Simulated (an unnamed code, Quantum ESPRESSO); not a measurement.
# Fe(100), 7 layers: vacuum level and surface dipole, part 2 of 7

Wanted: work functions and the surface dipole of Fe(100), 7 layers at several levels, with their cost.

Quantum ESPRESSO 7.5; plane-wave DFT, PBE, GBRV ultrasoft pseudopotentials; geometry and cross-check by the unnamed code with PAW datasets.

So far. Step 2 (Geometry from the unnamed code): The relaxation lowers the energy by 6 meV an atom. Held were the atoms numbered 3, 4 and 5; the forces quoted are those on the free ones.

## 3. SCF with pw.x

The work function is the vacuum level less the Fermi level, so the run needs a vacuum wide enough for a flat potential.

Level of this step: plane-wave DFT, PBE, GBRV ultrasoft pseudopotentials (Quantum ESPRESSO 7.5).

File scf.in:

```
&control
  prefix = 'scf'
  outdir = './out'
  pseudo_dir = './pseudo'
  calculation = 'scf'
  tprnfor = .true.
/
&system
  ibrav = 0
  nat = 7
  ntyp = 1
  ecutwfc = 40
  ecutrho = 200
  occupations = 'smearing'
  smearing = 'mv'
  degauss = 0.02
  nspin = 2
  starting_magnetization(1) = 0.42
/
&electrons
  conv_thr = 1e-07
  mixing_beta = 0.4
  electron_maxstep = 120
  mixing_mode = 'local-TF'
/
ATOMIC_SPECIES
  Fe  55.8450  fe_pbe_v1.5.uspp.F.UPF
CELL_PARAMETERS angstrom
  2.87000000000000 0.00000000000000 0.00000000000000
  0.00000000000000 2.87000000000000 0.00000000000000
  0.00000000000000 0.00000000000000 24.61000000000000
ATOMIC_POSITIONS crystal
  Fe  0.000000000000 0.000000000000 0.328877906286
  Fe  0.500000000000 0.500000000000 0.383622740759
  Fe  0.000000000000 0.000000000000 0.441690369800
  Fe  0.500000000000 0.500000000000 0.500000000000
  Fe  0.000000000000 0.000000000000 0.558309630200
  Fe  0.500000000000 0.500000000000 0.616377262286
  Fe  0.000000000000 0.000000000000 0.671122097595
K_POINTS automatic
  8 8 1 0 0 0
```

Command:

```sh
> OMP_NUM_THREADS=1 mpirun -n 4 pw.x -nk 4 -in scf.in > scf.out
```

Output:

```text
Program PWSCF v.7.5 starts
[citation notice left out]

     Parallel version (MPI & OpenMP), running on       4 processor cores
     Number of MPI processes:                 4
     Threads/MPI process:                     1

     MPI processes distributed on     1 nodes
[...]
Current dimensions of program PWSCF are:
     Max number of different atomic species (ntypx) = 10
     Max number of k-points (npk) =  40000
     Max angular momentum in pseudopotentials (lmaxx) =  4
     Message from routine setup:
     using ibrav=0 with symmetry is DISCOURAGED, use correct ibrav instead

     K-points division:     npool     =       4
     Subspace diagonalization in iterative solution of the eigenvalue problem:
     a serial algorithm will be used

     G-vector sticks info
     --------------------
     sticks:   dense  smooth     PW     G-vecs:    dense   smooth      PW
     Sum         481     373    121                65409    46807    8433

     Using Slab Decomposition

     bravais-lattice index     =            0
     lattice parameter (alat)  =       5.4235  a.u.
     unit-cell volume          =    1367.9556 (a.u.)^3
     number of atoms/cell      =            7
     number of atomic types    =            1
     number of electrons       =       112.00
     number of Kohn-Sham states=           67
     kinetic-energy cutoff     =      40.0000  Ry
     charge density cutoff     =     200.0000  Ry
     scf convergence threshold =      1.0E-07
     mixing beta               =       0.4000
     number of iterations used =            8  local-TF  mixing
     Exchange-correlation=  SLA  PW   PBX  PBC
                           (   1   4   3   4   0   0   0)

     celldm(1)=   5.423514  celldm(2)=   0.000000  celldm(3)=   0.000000
     celldm(4)=   0.000000  celldm(5)=   0.000000  celldm(6)=   0.000000

     crystal axes: (cart. coord. in units of alat)
               a(1) = (   1.000000   0.000000   0.000000 )
               a(2) = (   0.000000   1.000000   0.000000 )
               a(3) = (   0.000000   0.000000   8.574913 )

     reciprocal axes: (cart. coord. in units 2 pi/alat)
               b(1) = (  1.000000  0.000000  0.000000 )
               b(2) = (  0.000000  1.000000  0.000000 )
               b(3) = (  0.000000  0.000000  0.116619 )

     PseudoPot. # 1 for Fe read from file:
     ./pseudo/fe_pbe_v1.5.uspp.F.UPF
     Pseudo is Ultrasoft + core correction, Zval = 16.0
     Generated by new atomic code, or converted to UPF format
     Using radial grid of  861 points,  6 beta functions with:
                l(1) =   0
                l(2) =   0
                l(3) =   1
                l(4) =   1
                l(5) =   2
                l(6) =   2
     Q(r) pseudized with  8 coefficients,  rinner =    1.000   1.000   1.000
                                                       1.000   1.000

     atomic species   valence    mass     pseudopotential
     Fe               16.00    55.84500     Fe( 1.00)

     Starting magnetic structure
     atomic species   magnetization
     Fe              0.420

     16 Sym. Ops., with inversion, found

   Cartesian axes

     site n.     atom                  positions (alat units)
         1        Fe     tau(   1) = (   0.0000000   0.0000000   2.8200994  )
         2        Fe     tau(   2) = (   0.5000000   0.5000000   3.2895316  )
         3        Fe     tau(   3) = (   0.0000000   0.0000000   3.7874564  )
         4        Fe     tau(   4) = (   0.5000000   0.5000000   4.2874564  )
         5        Fe     tau(   5) = (   0.0000000   0.0000000   4.7874564  )
         6        Fe     tau(   6) = (   0.5000000   0.5000000   5.2853813  )
         7        Fe     tau(   7) = (   0.0000000   0.0000000   5.7548135  )

     number of k points=    15  Marzari-Vanderbilt smearing, width (Ry)=  0.0200
                       cart. coord. in units 2pi/alat
        k(    1) = (   0.0000000   0.0000000   0.0000000), wk =   0.0156250
        k(    2) = (   0.0000000   0.1250000   0.0000000), wk =   0.0625000
        k(    3) = (   0.0000000   0.2500000   0.0000000), wk =   0.0625000
        k(    4) = (   0.0000000   0.3750000   0.0000000), wk =   0.0625000
        k(    5) = (   0.0000000  -0.5000000   0.0000000), wk =   0.0312500
        k(    6) = (   0.1250000   0.1250000   0.0000000), wk =   0.0625000
        k(    7) = (   0.1250000   0.2500000   0.0000000), wk =   0.1250000
        k(    8) = (   0.1250000   0.3750000   0.0000000), wk =   0.1250000
        k(    9) = (   0.1250000  -0.5000000   0.0000000), wk =   0.0625000
        k(   10) = (   0.2500000   0.2500000   0.0000000), wk =   0.0625000
[...]
k(   15) = (  -0.5000000  -0.5000000   0.0000000), wk =   0.0156250

     Dense  grid:    65409 G-vectors     FFT dimensions: (  25,  25, 216)

     Smooth grid:    46807 G-vectors     FFT dimensions: (  24,  24, 192)

     Check: negative core charge=   -0.000037
     Generating pointlists ...
     new r_m :   0.3501 (alat units)  1.8988 (a.u.) for type    1

     Initial potential from superposition of free atoms

     starting charge     105.0000, renormalised to     112.0000

     negative rho (up, down):  3.601E-04 1.471E-04
     Starting wfcs are   91 randomized atomic wfcs

     Self-consistent Calculation

     iteration #  1     ecut=    40.00 Ry     beta= 0.40
     Davidson diagonalization with overlap
     ethr =  1.00E-02,  avg # of iterations =  3.9

     negative rho (up, down):  7.514E-02 2.236E-06

     total energy              =   -1750.92159717 Ry
     estimated scf accuracy    <      19.47159082 Ry

     total magnetization       =    21.43 Bohr mag/cell
     absolute magnetization    =    22.65 Bohr mag/cell

     iteration #  2     ecut=    40.00 Ry     beta= 0.40
[...]
negative rho (up, down):  1.913E-02 1.033E-02

[...]
total energy              =   -1750.82955693 Ry
     estimated scf accuracy    <       4.45852676 Ry

     total magnetization       =    21.23 Bohr mag/cell
     absolute magnetization    =    21.77 Bohr mag/cell

     iteration #  3     ecut=    40.00 Ry     beta= 0.40
[...]
negative rho (up, down):  1.379E-02 1.279E-03

[...]
estimated scf accuracy    <       0.00000891 Ry

     total magnetization       =    18.07 Bohr mag/cell
     absolute magnetization    =    19.00 Bohr mag/cell

     iteration # 20     ecut=    40.00 Ry     beta= 0.40
[...]
negative rho (up, down):  4.138E-04 9.296E-04

[...]
total energy              =   -1752.24073932 Ry
     estimated scf accuracy    <       0.00000070 Ry

     total magnetization       =    18.07 Bohr mag/cell
     absolute magnetization    =    18.99 Bohr mag/cell

     iteration # 21     ecut=    40.00 Ry     beta= 0.40
[...]
negative rho (up, down):  4.194E-04 9.323E-04

[...]
total energy              =   -1752.24073945 Ry
     estimated scf accuracy    <       0.00000025 Ry

     total magnetization       =    18.07 Bohr mag/cell
     absolute magnetization    =    18.99 Bohr mag/cell

     iteration # 22     ecut=    40.00 Ry     beta= 0.40
[...]
negative rho (up, down):  4.236E-04 9.362E-04

[...]
total energy              =   -1752.24073949 Ry
     estimated scf accuracy    <       0.00000012 Ry

     total magnetization       =    18.07 Bohr mag/cell
     absolute magnetization    =    18.99 Bohr mag/cell

     iteration # 23     ecut=    40.00 Ry     beta= 0.40
[...]
negative rho (up, down):  4.233E-04 9.372E-04

     Magnetic moment per site  (integrated on atomic sphere of radius R)
     atom   1 (R=0.350)  charge= 14.1923  magn=  2.9609
     atom   2 (R=0.350)  charge= 14.3495  magn=  2.3791
     atom   3 (R=0.350)  charge= 14.3084  magn=  2.5079
     atom   4 (R=0.350)  charge= 14.3104  magn=  2.4007
     atom   5 (R=0.350)  charge= 14.3084  magn=  2.5079
     atom   6 (R=0.350)  charge= 14.3495  magn=  2.3791
     atom   7 (R=0.350)  charge= 14.1923  magn=  2.9609

[...]
End of self-consistent calculation

 ------ SPIN UP ------------

          k = 0.0000 0.0000 0.0000 (  5909 PWs)   bands (ev):

   -83.8835 -83.8835 -83.2477 -83.2354 -83.0881 -83.0839 -83.0744 -50.0807
   -50.0806 -49.8286 -49.8286 -49.8286 -49.8286 -49.3169 -49.3051 -49.3045
   -49.3045 -49.2676 -49.2676 -49.1268 -49.1147 -49.1147 -49.0933 -49.0933
   -49.0650 -49.0412 -49.0412 -49.0308  -3.1489  -2.3530  -0.9859   0.2623
     0.2762   0.3359   0.4744   0.5644   0.7867   1.0765   1.8062   2.3515
     2.3515   2.3518   2.3518   2.5003   2.5826   2.6121   2.6121   2.6398
     2.7857   2.7857   2.9669   2.9842   3.0023   3.2809   3.3586   3.3586
     3.4653   3.7045   3.9395   4.0249   4.0249   4.0782   4.2539   4.4951
     4.6318   4.6318   4.7892

          k = 0.0000 0.1250 0.0000 (  5889 PWs)   bands (ev):

   -83.8827 -83.8827 -83.2449 -83.2339 -83.0876 -83.0843 -83.0760 -50.0812
   -50.0811 -49.8370 -49.8370 -49.8265 -49.8265 -49.3277 -49.3240 -49.2974
   -49.2968 -49.2771 -49.2636 -49.1329 -49.1154 -49.1114 -49.0976 -49.0806
   -49.0802 -49.0479 -49.0342 -49.0325  -2.8418  -2.0686  -0.7587   0.3760
     0.3921   0.4690   0.5457   0.7148   0.8301   1.1863   1.8079   2.1718
     2.2205   2.2418   2.2492   2.3432   2.3911   2.4053   2.5502   2.6184
     2.7477   3.0309   3.0511   3.1503   3.2186   3.2803   3.3982   3.4266
     3.7104   3.7479   3.8442   3.8604   3.8989   4.2383   4.3316   4.3818
     4.4026   4.7372   4.8019

          k = 0.0000 0.2500 0.0000 (  5873 PWs)   bands (ev):

   -83.8806 -83.8806 -83.2379 -83.2304 -83.0867 -83.0855 -83.0800 -50.0825
   -50.0825 -49.8572 -49.8572 -49.8216 -49.8216 -49.3541 -49.3492 -49.3085
   -49.2894 -49.2759 -49.2528 -49.1407 -49.1182 -49.1178 -49.1089 -49.0929
   -49.0656 -49.0544 -49.0420 -49.0266  -1.9731  -1.2989  -0.2566   0.4720
     0.5766   0.6331   0.7701   0.8420   1.1485   1.7103   1.8724   1.8913
     2.0589   2.0814   2.0966   2.1271   2.2385   2.5188   2.5238   2.5441
     2.5556   3.0752   3.1869   3.3210   3.4110   3.4188   3.5464   3.6054
     3.6413   3.6634   3.8538   3.8768   3.8910   3.9919   4.3462   4.3531
     4.5410   4.8698   4.8919

          k = 0.0000 0.3750 0.0000 (  5839 PWs)   bands (ev):

   -83.8785 -83.8785 -83.2305 -83.2267 -83.0867 -83.0867 -83.0834 -50.0840
   -50.0839 -49.8771 -49.8771 -49.8166 -49.8166 -49.3756 -49.3752 -49.3218
   -49.3032 -49.2497 -49.2398 -49.1543 -49.1310 -49.1234 -49.1224 -49.0854
   -49.0692 -49.0620 -49.0329 -49.0290  -0.7533  -0.3862   0.0297   0.3630
     0.5908   0.6763   0.8184   1.3212   1.6051   1.6181   1.6757   1.8012
     1.9222   2.0604   2.1267   2.3546   2.3630   2.3973   2.6398   2.9049
     2.9607   3.0905   3.2579   3.2915   3.4067   3.4688   3.5853   3.6740
     3.7048   3.7856   3.7933   4.0135   4.0383   4.2650   4.5456   4.5972
     4.8371   4.9545   4.9842

          k = 0.0000-0.5000 0.0000 (  5834 PWs)   bands (ev):

   -83.8776 -83.8776 -83.2273 -83.2252 -83.0879 -83.0872 -83.0838 -50.0847
   -50.0846 -49.8853 -49.8852 -49.8145 -49.8145 -49.3853 -49.3841 -49.3264
   -49.3106 -49.2357 -49.2334 -49.1702 -49.1291 -49.1290 -49.1171 -49.0934
   -49.0779 -49.0512 -49.0385 -49.0252  -0.0003   0.0914   0.1802   0.3007
     0.3972   0.6745   0.7480   1.5042   1.6133   1.6759   1.8223   1.8257
     1.8270   1.8476   2.2258   2.3142   2.3244   2.6827   2.6938   2.7279
     2.7965   3.2520   3.2984   3.4493   3.5424   3.5536   3.5561   3.7737
     3.7809   3.7850   4.1302   4.5122   4.6724   4.8833   4.9814   5.0102
     5.0238   5.1001   5.2217

          k = 0.1250 0.1250 0.0000 (  5879 PWs)   bands (ev):

   -83.8818 -83.8818 -83.2424 -83.2326 -83.0872 -83.0846 -83.0773 -50.0812
   -50.0812 -49.8367 -49.8367 -49.8339 -49.8338 -49.3299 -49.3240 -49.3170
   -49.2819 -49.2774 -49.2763 -49.1343 -49.1211 -49.1089 -49.0969 -49.0931
   -49.0753 -49.0428 -49.0362 -49.0360  -2.5423  -1.7871  -0.5229   0.5113
     0.5578   0.5796   0.6691   0.8098   0.9896   1.1687   1.7198   1.9676
     2.0051   2.1716   2.2821   2.2890   2.2951   2.3750   2.4247   2.5677
     2.5799   3.0279   3.1289   3.2294   3.2675   3.2863   3.5039   3.5246
     3.7639   3.7874   3.7913   3.8401   4.0849   4.0861   4.3118   4.4665
     4.5943   4.6092   4.6671

[...]
the Fermi energy is     4.9649 ev

!    total energy              =   -1752.24073949 Ry
     estimated scf accuracy    <       0.00000001 Ry
     smearing contrib. (-TS)   =       0.00345502 Ry
     internal energy E=F+TS    =   -1752.24419452 Ry

     The total energy is F=E-TS. E is the sum of the following terms:
     one-electron contribution =  -15772.38593379 Ry
     hartree contribution      =    7898.85144004 Ry
     xc contribution           =    -204.49535262 Ry
     ewald contribution        =    6325.78565184 Ry

     total magnetization       =    18.07 Bohr mag/cell
     absolute magnetization    =    18.99 Bohr mag/cell

     convergence has been achieved in  23 iterations

     negative rho (up, down):  4.233E-04 9.372E-04

     Forces acting on atoms (cartesian axes, Ry/au):

     atom    1 type  1   force =     0.00000000    0.00000000   -0.00136444
     atom    2 type  1   force =     0.00000000    0.00000000   -0.00144333
     atom    3 type  1   force =     0.00000000    0.00000000    0.01099573
     atom    4 type  1   force =     0.00000000    0.00000000    0.00000000
     atom    5 type  1   force =     0.00000000    0.00000000   -0.01099573
     atom    6 type  1   force =     0.00000000    0.00000000    0.00144333
     atom    7 type  1   force =     0.00000000    0.00000000    0.00136444

     Total force =     0.015802     Total SCF correction =     0.000624

[...]
=------------------------------------------------------------------------------=
   JOB DONE.
=------------------------------------------------------------------------------=
```

This step gave:

```
free energy            : -23840.4498 eV
Fermi energy           : 4.965 eV
magnetization          : 18.07 μB
absolute magnetization : 18.99 μB
site moments           : 2.961, 2.379, 2.508, 2.401, 2.508, 2.379, 2.961 μB
```

The run needed 23 iterations to bring the estimated error under 1e-07 Ry; the largest force on any atom, held or free, is 0.28 eV/Å. The cell keeps a moment of 18.1 μB.

## 4. Potential by pp.x

The vacuum level is read from the electrostatic potential (plot_num = 11), averaged over planes.

File pot.in:

```
&inputpp
  prefix = 'scf'
  outdir = './out'
  filplot = 'pot.dat'
  plot_num = 11
/
```

Command:

```sh
> OMP_NUM_THREADS=1 mpirun -n 4 pp.x -in pot.in > pot.out
```

Output:

```text
[banner, memory and clock lines left out]
Program POST-PROC v.7.5 starts

          URL

     ./out/scf.save/

     IMPORTANT: XC functional enforced from input :
     Exchange-correlation= PBE
                           (   1   4   3   4   0   0   0)
     Any further DFT definition will be discarded
     Please, verify this is what you really want

     Check: negative core charge=   -0.000037

     negative rho (up, down):  4.233E-04 9.372E-04

     Calling punch_plot, plot_num =  11
     Writing data to file  pot.dat
     Message from routine chdens:
     namelist plot not found or invalid, exiting
```

Numbers from this step:

* work function of the upper face: 3.873 eV
* slope of the potential above: 4.16e-4 eV/Å
* upper vacuum line continued to the top atoms, over the Fermi level: 3.871 eV
* work function of the lower face: 3.873 eV
* slope of the potential below: -2.80e-4 eV/Å
* lower vacuum line continued to the bottom atoms, over the Fermi level: 3.872 eV

The potential energy, planar mean oscillates, so the rows of the table below give means over windows of 1.37 Å about each position, cut where the curve ends. Its maxima inside the range that stand out by 2 % of the span (Å: eV): 8.8: -7.07, 10.1: -5.58, 11.6: -5.46, 13.0: -5.46, 14.5: -5.58, 15.8: -7.07. Its minima: 8.1: -17.0, 9.5: -17.0, 10.8: -16.7, 12.3: -16.7, 13.8: -16.7, 15.2: -17.0, 16.5: -17.0.

Electrostatic potential energy of an electron; zero at the Fermi level. Potential energy, planar mean against z; means over each step:

| z (Å) | potential energy, planar mean (eV) |
| --- | --- |
| 0.69 | 3.87 |
| 2.06 | 3.87 |
| 3.43 | 3.87 |
| 4.79 | 3.85 |
| 6.17 | 3.37 |
| 7.54 | -6.62 |
| 8.91 | -12.2 |
| 10.28 | -11.0 |
| 11.65 | -10.8 |
| 13.02 | -10.8 |
| 14.39 | -11.0 |
| 15.76 | -12.2 |
| 17.12 | -5.94 |
| 18.50 | 3.43 |
| 19.86 | 3.85 |
| 21.23 | 3.87 |
| 22.61 | 3.87 |
| 23.98 | 3.87 |

Electrostatic potential energy in the ca plane at fractional y = 0.000, with atoms of Fe within 0.2 Å of it. With pseudopotentials it is smooth inside the atoms' cores, unlike the true potential.

Ten even steps from '0' (-110 eV) to '9' (4 eV), each cell a mean:
```
99999730279997214899971148998511589999999999
99999876789998667999986679999866899999999999
99999999999999999999999999999999999999999999
99999999999999999999999999999999999999999999
99999999999999999999999999999999999999999999
99999987899999878999998789999878899999999999
99999852489997435899973358999633699999999999
99999710169996002899960028998400489999999999
```
Columns run along c (16.0 Å, from fractional 0.22 to 0.87 of the cell; values clipped at the 3rd and 97th percentile), rows up along a (2.9 Å). Atoms in or near the plane, at fractional coordinates: Fe at (0.33, 0.00), Fe at (0.44, 0.00), Fe at (0.56, 0.00), Fe at (0.67, 0.00).

The vacuum is flat to 0.4 meV/Å, so its level is well defined. Inside the slab the curve depends on the local part of the pseudopotentials; only the vacuum level has a meaning of its own.

## 5. Macroscopic average

A running mean over one period damps the atomic wiggles and leaves the mean of this pseudopotential's potential.

File avg.in:

```
1
pot.dat
1.0
686
3
2.7117569888
```

Command:

```sh
> OMP_NUM_THREADS=1 average.x < avg.in > avg.out
```

Output:

```text
[banner, memory and clock lines left out]
Program AVERAGE v.7.5 starts

          URL

     Reading header from file  pot.dat
     Reading data from file  pot.dat
     Output written to file avg.dat

[...]
```

Numbers from this step:

| Item | Value |
| --- | --- |
| average.x's running mean inside the slab, on the run's own zero | -6.170 eV |
| mean potential by an exact Fourier window inside the slab, on the run's own zero | -6.171 eV |

The potential energy (planar mean) oscillates, so the rows of the table below give means over windows of 1.4 Å about each position, cut where the curve ends. Its maxima inside the range that stand out by 2 % of the span (Å: eV): 8.8: -7.08, 10.2: -5.57, 11.6: -5.39, 13.0: -5.47, 14.5: -5.57, 15.8: -7.09. Its minima: 8.1: -16.9, 9.4: -17.0, 10.8: -16.7, 12.3: -16.7, 13.7: -16.8, 15.1: -16.9, 16.5: -17.0.

Electrostatic potential energy of an electron; zero at the Fermi level; window 1.4350 Å. Table of potential energy by z; means over each step:

| z (Å) | planar mean (eV) | running mean (eV) |
| --- | --- | --- |
| 0.70 | 3.87 | 3.87 |
| 2.10 | 3.87 | 3.87 |
| 3.50 | 3.87 | 3.87 |
| 4.90 | 3.85 | 3.83 |
| 6.30 | 3.18 | 2.79 |
| 7.70 | -8.59 | -7.42 |
| 9.10 | -12.1 | -11.9 |
| 10.50 | -11.2 | -11.2 |
| 11.90 | -11.0 | -11.1 |
| 13.30 | -11.0 | -11.1 |
| 14.70 | -11.2 | -11.4 |
| 16.10 | -12.1 | -11.7 |
| 17.50 | -0.989 | -2.01 |
| 18.90 | 3.70 | 3.60 |
| 20.30 | 3.87 | 3.86 |
| 21.70 | 3.87 | 3.87 |
| 23.10 | 3.87 | 3.87 |
| 24.50 | 3.87 | 3.87 |

Where the running mean is not flat inside, average.x's window, rounded to the grid, doesn't match the spacings there.

(Continued in part 3 of 7.)

[Logs are printed without paths, hosts, clocks, repeated set-up lines and the standing remarks that a program may print on its own settings, such as how far it seeks lower states.]

[Hosts, paths, dates, database ids (printed as entryN), source tags and the programs' standing remarks are cut or masked in the printed files.]

[Maps of the electrostatic potential energy from the unnamed code leave out the sawtooth potential of an applied field or a dipole correction, so their vacuum need not be flat; planar profiles and work functions include it.]
